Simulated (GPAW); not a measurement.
# Calculated records

```json
{"subject": "Ballistic transport through a Ga chain with a P atom bridging one bond, cheap and dear", "lattice_ang": [[9.0, 0.0, 0.0], [0.0, 9.0, 0.0], [0.0, 0.0, 25.7]], "atoms": [["Ga", 0.5, 0.5, 0.0496], ["Ga", 0.5, 0.5, 0.1488], ["Ga", 0.5, 0.5, 0.2481], ["Ga", 0.5, 0.5, 0.3473], ["Ga", 0.5, 0.5, 0.4465], ["P", 0.6994, 0.5, 0.5], ["Ga", 0.5, 0.5, 0.5535], ["Ga", 0.5, 0.5, 0.6527], ["Ga", 0.5, 0.5, 0.7519], ["Ga", 0.5, 0.5, 0.8512], ["Ga", 0.5, 0.5, 0.9504]], "method": "GPAW LCAO, PAW setups; Landauer transmission from Green's functions with principal layers (ASE), zero bias (and 1 further level or step)", "program": "GPAW 26.7.0", "settings_of_one_run": "DZP basis, PBE, grid spacing 0.2 Å, smearing width 0.1 eV, energies (-2, 2, 0.05) eV, broadening 0.0001 eV, 1×1×3 SCF mesh, 15 k-points along the leads, period 7.65 Å, temperature 300 K, bias (0.1, 0.2, 0.5, 1, 1.5, 2) V", "cost": "6 runs, 2.5 min in all on 1 thread of Arm Neoverse V2, shared host (the runs of this entry)", "notes": "The geometry was built from estimated bond lengths and not relaxed, so the numbers describe this model structure. The run had no spin polarisation, so a magnetic state, which chains and small molecules with open shells often have, wasn’t tested. The currents use the zero-bias T(E) throughout, which holds only while the bias is small against the distance to the nearest feature.", "results": {"conductance": "0.931 G₀", "transmission_at_the_fermi_level_mean_of_the_spins": "0.939", "thermopower": "-5.12 μV/K"}}
```

[Logs are printed without paths, hosts, clocks, repeated set-up lines and the standing remarks that a program may print on its own settings, such as how far it seeks lower states.]

[Hosts, paths, dates, database ids (printed as entryN), source tags and the programs' standing remarks are cut or masked in the printed files.]
